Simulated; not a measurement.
# KF in SrO: predicting the transmission of holes through a thicker layer

Set-up. Plane waves with PAW datasets, LDA. A layer of KF (rock salt 001) is set into SrO (rock salt 001), which serves as both leads, on a net of side 3.677 Å (strains of 0.0 and −4.1 % against typed lattice constants near PBE's; against this functional's own they differ, even in sign), with spacings from relaxations of each crystal; the joins are as laid, not relaxed. T is the transmission of one spin for holes 0.15 eV into the lead's valence band (from the first grid energy with a channel), at the zone centre across the current, summed over the channels open there; d is the cell's length less the lead's stretch. The valence offset, layer less lead, is −2.95 eV between the band edges, whatever their valley.

The runs shown:

```
stack (planes)  d (Å)        T
  SrO 7 / KF 1   2.54    0.909
  SrO 7 / KF 2   5.11    0.127
  SrO 7 / KF 3   7.69    0.023
  SrO 7 / KF 4  10.26  1.56e−3
```

Task: A further stack, SrO 7 / KF 5, has d = 12.84 Å. Fit T ∝ exp(−βd) to the rows shown and predict its T.

**Worked fit.** Take y = ln T: −0.09, −2.06, −3.77 and −6.46. The means are d = 6.40 Å and y = −3.10; Σ(Δd Δy) = −26.77 and Σ(Δd)² = 33.13, so the slope is −0.808 Å⁻¹ (β = 0.808 Å⁻¹). At d = 12.84 Å, y = −3.10 − 0.808 × 6.44 = −8.30, or T = 2.48e−4.

**The withheld run.** The run gave T = 1.90e−4. The prediction is 1.3 times that, too high by 30 %. Step by step the slopes are 0.77, 0.66, 1.05 and 0.82 Å⁻¹. How much of this is a real bend and how much error of the rows wasn't traced.

Caveats: The energy is tied to a grid of 0.08 eV, and to each cell's own Fermi level, so its depth in the band drifts by up to a step between stacks, which bends ln T. Semilocal functionals make gaps too small, often by an eV or more, which enters masses, offsets and β. No spin-orbit coupling. Series are chosen for lead steps under 40 meV (30 for wells), a barrier that blocks and a steady trend in the rows shown; the data set holds 236 series of this kind, and not all pass.

Measured cost of this study's runs, whether or not they are used above (LDA), all on 4 threads of Intel Xeon 6975P-C (Granite Rapids), shared host:

| run | formula | atoms | k-mesh | cutoff | runs | wall time |
| --- | --- | --- | --- | --- | --- | --- |
| cell relaxation | KF | 4 | 6×6×4 | 420 eV | 1 | 2.4 s |
| SCF and bands | KF | 4 | 8×8×6 | 420 eV | 1 | 1.6 s |
| cell relaxation | SrO | 4 | 6×6×6 | 420 eV | 1 | 2.9 s |
| SCF and bands | SrO | 4 | 8×8×6 | 420 eV | 1 | 1.7 s |
| SCF and transmission | KSr7O7F | 16 | 8×8×1 | 420 eV | 1 | 7 s |
| SCF and transmission | K2Sr7O7F2 | 18 | 8×8×1 | 420 eV | 1 | 9.8 s |
| SCF and transmission | K3Sr7O7F3 | 20 | 8×8×1 | 420 eV | 1 | 9.2 s |
| SCF and transmission | K4Sr7O7F4 | 22 | 8×8×1 | 420 eV | 1 | 14 s |
| SCF, transmission and DOS | K5Sr7O7F5 | 24 | 8×8×1 | 420 eV | 2 | 14 to 15 s each |
| align-bands (post-processing) | K5Sr7O7F5 | 24 | – | – | 1 | 0.08 s |
| relaxation of atoms | K5Sr7O7F5 | 24 | 8×8×1 | 420 eV | 1 | 27 s |

[Logs are printed without paths, hosts, clocks, repeated set-up lines and the standing remarks that a program may print on its own settings, such as how far it seeks lower states.]
